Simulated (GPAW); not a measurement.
# S/Mo(100): work function by functional and basis, part 2 of 2

How far do functional and basis move the work function of S/Mo(100)?

GPAW 26.7.0; GPAW, PAW setups; slab in vacuum, relaxation (the session's first sound run).

So far, upper work function (eV): step 2 (relaxing the atoms, PBE, GPAW) 5.47; step 4 (self-consistent run: xc = "LDA") 5.67; step 5 (self-consistent run: xc = "vdW-DF2", GPAW, PAW setups, GPAW) 5.85; step 6 (OptPBE vdW: xc = "optPBE-vdW", GPAW, PAW setups, GPAW) 5.68; step 7 (self-consistent run: xc = "revPBE") 5.38.

## Step 8: Self-consistent run: xc = "RPBE"

The same geometry under RPBE, to see how far the functional moves the levels against the vacuum.

Input file run.py:

```python
import json
import numpy as np
from ase import Atoms
from gpaw import GPAW, PW

slab = Atoms(
    ['Mo', 'Mo', 'Mo', 'Mo', 'Mo', 'S'],
    positions=[
        [0.00000, 0.00000, 8.00000],
        [1.57500, 1.57500, 9.57500],
        [0.00000, 0.00000, 11.15000],
        [1.57500, 1.57500, 12.75198],
        [0.00000, 0.00000, 14.35377],
        [0.00000, 0.00000, 16.49865]],
    cell=[[3.15, 0.0, 0.0], [0.0, 3.15, 0.0], [0.0, 0.0, 25.0195]],
    pbc=[True, True, False])

slab.calc = GPAW(mode=PW(400), xc='RPBE', kpts={'size': (10, 10, 1), 'gamma': True},
                 occupations={'name': 'fermi-dirac', 'width': 0.1}, nbands='160%',
                 convergence={'density': 1e-05}, maxiter=200,
                 poissonsolver={'dipolelayer': 'xy'},
                 symmetry={'tolerance': 1e-3}, txt='slab.txt')
result = {}
energy = slab.get_potential_energy()
fermi = slab.calc.get_fermi_level()
v = slab.calc.get_electrostatic_potential().mean((0, 1)) - fermi
n = slab.calc.get_pseudo_density().mean((0, 1))
L = slab.cell[2, 2]
z = np.arange(len(v)) * L / len(v)
low, high = slab.positions[:, 2].min(), slab.positions[:, 2].max()
below, above = np.interp([low - 5.8, high + 5.8], z, v)
slopes = [np.interp(x, z, np.gradient(v, z)) for x in (low - 5.8, high + 5.8)]
eps = np.array([[slab.calc.get_eigenvalues(k, s) for k in range(len(slab.calc.get_ibz_k_points()))]
                for s in range(slab.calc.get_number_of_spins())]) - fermi
top, bottom = eps[eps < 0].max(), eps[eps > 0].min()
dipole = slab.get_dipole_moment()[2]
print(f'energy {energy:.4f} eV, Fermi level {fermi:.4f} eV, dipole {dipole:.5f} e A')
print(f'potential 5.8 A off the faces, from the Fermi level: lower {below:.4f} eV, upper {above:.4f} eV')
print(f'slope of the potential there: lower {slopes[0]:.5f}, upper {slopes[1]:.5f} eV/A')
print(f'nearest levels on the mesh: {top:.4f} and {bottom:.4f} eV')
print('magnetic moment', round(slab.get_magnetic_moment(), 3))
result.update(energy=energy, fermi=fermi, dipole=dipole, below=below, above=above, slopes=slopes, edges=[top, bottom],
              z=z.tolist(), v=v.tolist(), n=n.tolist(), positions=slab.positions.tolist(),
              forces=slab.get_forces(apply_constraint=False).tolist(), moments=slab.get_magnetic_moments().tolist())
json.dump(result, open('result.json', 'w'))
```

Command:

```bash
OMP_NUM_THREADS=1 OPENBLAS_NUM_THREADS=1 python run.py
```

Wall time 3.6 min (1 thread of Arm Neoverse V1, shared host); peak memory 0.29 GiB.

This step gave:

```
dipole along the normal                    : -0.08784 e·Å
levels nearest the Fermi level on the mesh : -0.006877, 0.05338 eV from the Fermi level
upper work function                        : 5.383 eV
lower work function                        : 3.780 eV
```

Electrostatic potential energy of an electron (without an applied field's), less the Fermi level, planar mean against z:

| z (Å) | electrostatic potential energy of an electron (without an applied field's), less the Fermi level, planar mean (eV) |
| --- | --- |
| 0.0 | 4.58 |
| 0.5 | 3.78 |
| 1.0 | 3.78 |
| 1.5 | 3.78 |
| 2.0 | 3.78 |
| 2.5 | 3.78 |
| 3.0 | 3.78 |
| 3.5 | 3.78 |
| 4.0 | 3.77 |
| 4.5 | 3.76 |
| 5.0 | 3.72 |
| 5.5 | 3.62 |
| 6.0 | 3.31 |
| 6.5 | 2.43 |
| 7.0 | -0.239 |
| 7.5 | -8.72 |
| 8.0 | -19.0 |
| 8.5 | -10.6 |
| 9.0 | -9.24 |
| 9.5 | -19.3 |
| 10.0 | -12.6 |
| 10.5 | -8.72 |
| 11.0 | -18.4 |
| 11.5 | -14.2 |
| 12.0 | -7.45 |
| 12.5 | -16.3 |
| 13.0 | -16.4 |
| 13.5 | -7.51 |
| 14.0 | -13.9 |
| 14.5 | -18.1 |
| 15.0 | -5.17 |
| 15.5 | 1.24 |
| 16.0 | -3.37 |
| 16.5 | -15.5 |
| 17.0 | -3.30 |
| 17.5 | 3.47 |
| 18.0 | 4.99 |
| 18.5 | 5.30 |
| 19.0 | 5.37 |
| 19.5 | 5.38 |
| 20.0 | 5.38 |
| 20.5 | 5.38 |
| 21.0 | 5.38 |
| 21.5 | 5.38 |
| 22.0 | 5.38 |
| 22.5 | 5.38 |
| 23.0 | 5.38 |
| 23.5 | 5.38 |
| 24.0 | 5.38 |
| 24.5 | 5.38 |

The upper face's work function is 5.383 eV, against 5.468 eV in the first plane-wave PBE run at this geometry.

## Step 9: Real-space grid: mode = "fd"

A real-space grid is a second complete basis, so it checks the plane-wave result.

Changes to run.py since step 8:

```diff
@@ -3,3 +3,3 @@
 from ase import Atoms
-from gpaw import GPAW, PW
+from gpaw import GPAW
 
@@ -17,3 +17,3 @@
 
-slab.calc = GPAW(mode=PW(400), xc='RPBE', kpts={'size': (10, 10, 1), 'gamma': True},
+slab.calc = GPAW(mode='fd', h=0.18, xc='PBE', kpts={'size': (10, 10, 1), 'gamma': True},
                  occupations={'name': 'fermi-dirac', 'width': 0.1}, nbands='160%',
```

It took 17 min on 1 thread; peak memory 1.2 GiB.

This step gave:

* dipole along the normal: -0.08275 e·Å
* levels nearest the Fermi level on the mesh: -0.01057, 0.05796 eV from the Fermi level
* upper work function: 5.466 eV
* lower work function: 3.956 eV

Table of electrostatic potential energy of an electron (without an applied field's), less the Fermi level, planar mean by z:

| z (Å) | electrostatic potential energy of an electron (without an applied field's), less the Fermi level, planar mean (eV) |
| --- | --- |
| 0.0 | 4.71 |
| 0.5 | 3.96 |
| 1.0 | 3.96 |
| 1.5 | 3.96 |
| 2.0 | 3.96 |
| 2.5 | 3.96 |
| 3.0 | 3.96 |
| 3.5 | 3.95 |
| 4.0 | 3.95 |
| 4.5 | 3.94 |
| 5.0 | 3.90 |
| 5.5 | 3.80 |
| 6.0 | 3.49 |
| 6.5 | 2.59 |
| 7.0 | -0.124 |
| 7.5 | -8.64 |
| 8.0 | -19.0 |
| 8.5 | -10.5 |
| 9.0 | -9.14 |
| 9.5 | -19.2 |
| 10.0 | -12.5 |
| 10.5 | -8.64 |
| 11.0 | -18.5 |
| 11.5 | -14.1 |
| 12.0 | -7.40 |
| 12.5 | -16.2 |
| 13.0 | -16.4 |
| 13.5 | -7.35 |
| 14.0 | -13.8 |
| 14.5 | -18.0 |
| 15.0 | -5.07 |
| 15.5 | 1.34 |
| 16.0 | -3.23 |
| 16.5 | -15.5 |
| 17.0 | -3.24 |
| 17.5 | 3.55 |
| 18.0 | 5.08 |
| 18.5 | 5.39 |
| 19.0 | 5.45 |
| 19.5 | 5.46 |
| 20.0 | 5.46 |
| 20.5 | 5.47 |
| 21.0 | 5.47 |
| 21.5 | 5.47 |
| 22.0 | 5.47 |
| 22.5 | 5.47 |
| 23.0 | 5.47 |
| 23.5 | 5.47 |
| 24.0 | 5.47 |
| 24.5 | 5.47 |

The upper face's work function is 5.466 eV, against 5.468 eV in the first plane-wave PBE run at this geometry.

## Step 10: Atomic orbitals: mode = "lcao"

Atom-centred orbitals end a few angstrom from the surface, which tests how much the density's tail matters.

Changes to run.py since step 9:

```diff
@@ -17,4 +17,4 @@
 
-slab.calc = GPAW(mode='fd', h=0.18, xc='PBE', kpts={'size': (10, 10, 1), 'gamma': True},
-                 occupations={'name': 'fermi-dirac', 'width': 0.1}, nbands='160%',
+slab.calc = GPAW(mode='lcao', basis='dzp', h=0.18, xc='PBE', kpts={'size': (10, 10, 1), 'gamma': True},
+                 occupations={'name': 'fermi-dirac', 'width': 0.1}, nbands='120%',
                  convergence={'density': 1e-05}, maxiter=200,
```

The job ended after 33 min (1 thread; peak memory 0.47 GiB).

Numbers from this step:

```yaml
dipole_along_the_normal: -0.08100 e·Å
levels_nearest_the_fermi_level_on_the_mesh: -0.009123, 0.05243 eV from the Fermi level
upper_work_function: 5.409 eV
lower_work_function: 3.932 eV
```

The upper face's work function is 5.409 eV, against 5.468 eV in the first plane-wave PBE run at this geometry.

## Step 11: The ladder

Times are for 1 thread of Arm Neoverse V1, shared host. The runs compared:

| no. | run | upper work function (eV) | lower work function (eV) | time | memory (GiB) |
| --- | --- | --- | --- | --- | --- |
| 1 | pw | 5.468 | 3.956 | 4.2 min | 0.29 |
| 2 | LDA | 5.675 | 4.276 | 4 min | 0.29 |
| 3 | vdW DF2 | 5.850 | 4.399 | 3.4 min | 0.43 |
| 4 | optPBE vdW | 5.677 | 4.190 | 3.5 min | 0.43 |
| 5 | revPBE | 5.379 | 3.802 | 3.5 min | 0.29 |
| 6 | RPBE | 5.383 | 3.780 | 3.6 min | 0.29 |
| 7 | fd | 5.466 | 3.956 | 17 min | 1.2 |
| 8 | lcao | 5.409 | 3.932 | 33 min | 0.47 |

## Step 12: Side by side

Results and costs are gathered.

This step: comparison of work functions, dipole and cost (GPAW 26.7.0).

Ladder, by row:

| step | code | work function, upper (eV) | work function, lower (eV) | dipole (e Å) | wall time (s) | peak memory (GiB) | threads |
| --- | --- | --- | --- | --- | --- | --- | --- |
| pw | GPAW | 5.468 | 3.956 | -0.08284 | 250.3 | 0.29 | 1 |
| LDA | GPAW | 5.675 | 4.276 | -0.07668 | 240.8 | 0.29 | 1 |
| vdW-DF2 | GPAW | 5.85 | 4.399 | -0.07953 | 206.6 | 0.43 | 1 |
| optPBE-vdW | GPAW | 5.677 | 4.19 | -0.08148 | 212 | 0.43 | 1 |
| revPBE | GPAW | 5.379 | 3.802 | -0.08644 | 208.6 | 0.29 | 1 |
| RPBE | GPAW | 5.383 | 3.78 | -0.08784 | 213.1 | 0.29 | 1 |
| fd | GPAW | 5.466 | 3.956 | -0.08275 | 1021 | 1.19 | 1 |
| lcao | GPAW | 5.409 | 3.932 | -0.081 | 2000 | 0.47 | 1 |

## Step 13: Outcome

| Item | Value |
| --- | --- |
| work function, upper and lower face | 5.468 and 3.956 eV |
| dipole along the normal | -0.0828 e Å |

**Reading.** With plane waves and PBE the work function is 5.47 eV on the upper face and 3.96 eV on the lower. The two faces differ by 1.5 eV, the step that the slab's dipole makes (e p/(ε0 A) gives 1.5 eV), so the dipole layer is needed. Over the sound runs of the table the upper face's work function spans 5.379 (revPBE) to 5.850 eV (vdW-DF2). The cell of 9.92 Å² holds one S, started on one chosen site; other sites and coverages weren't tried. The in-plane lattice was kept as typed, which isn't the functional's own and leaves some strain; spin-orbit coupling and temperature are left out.

[Logs are printed without paths, hosts, clocks, repeated set-up lines and the standing remarks that a program may print on its own settings, such as how far it seeks lower states.]

[Hosts, paths, dates, database ids (printed as entryN), source tags and the programs' standing remarks are cut or masked in the printed files.]
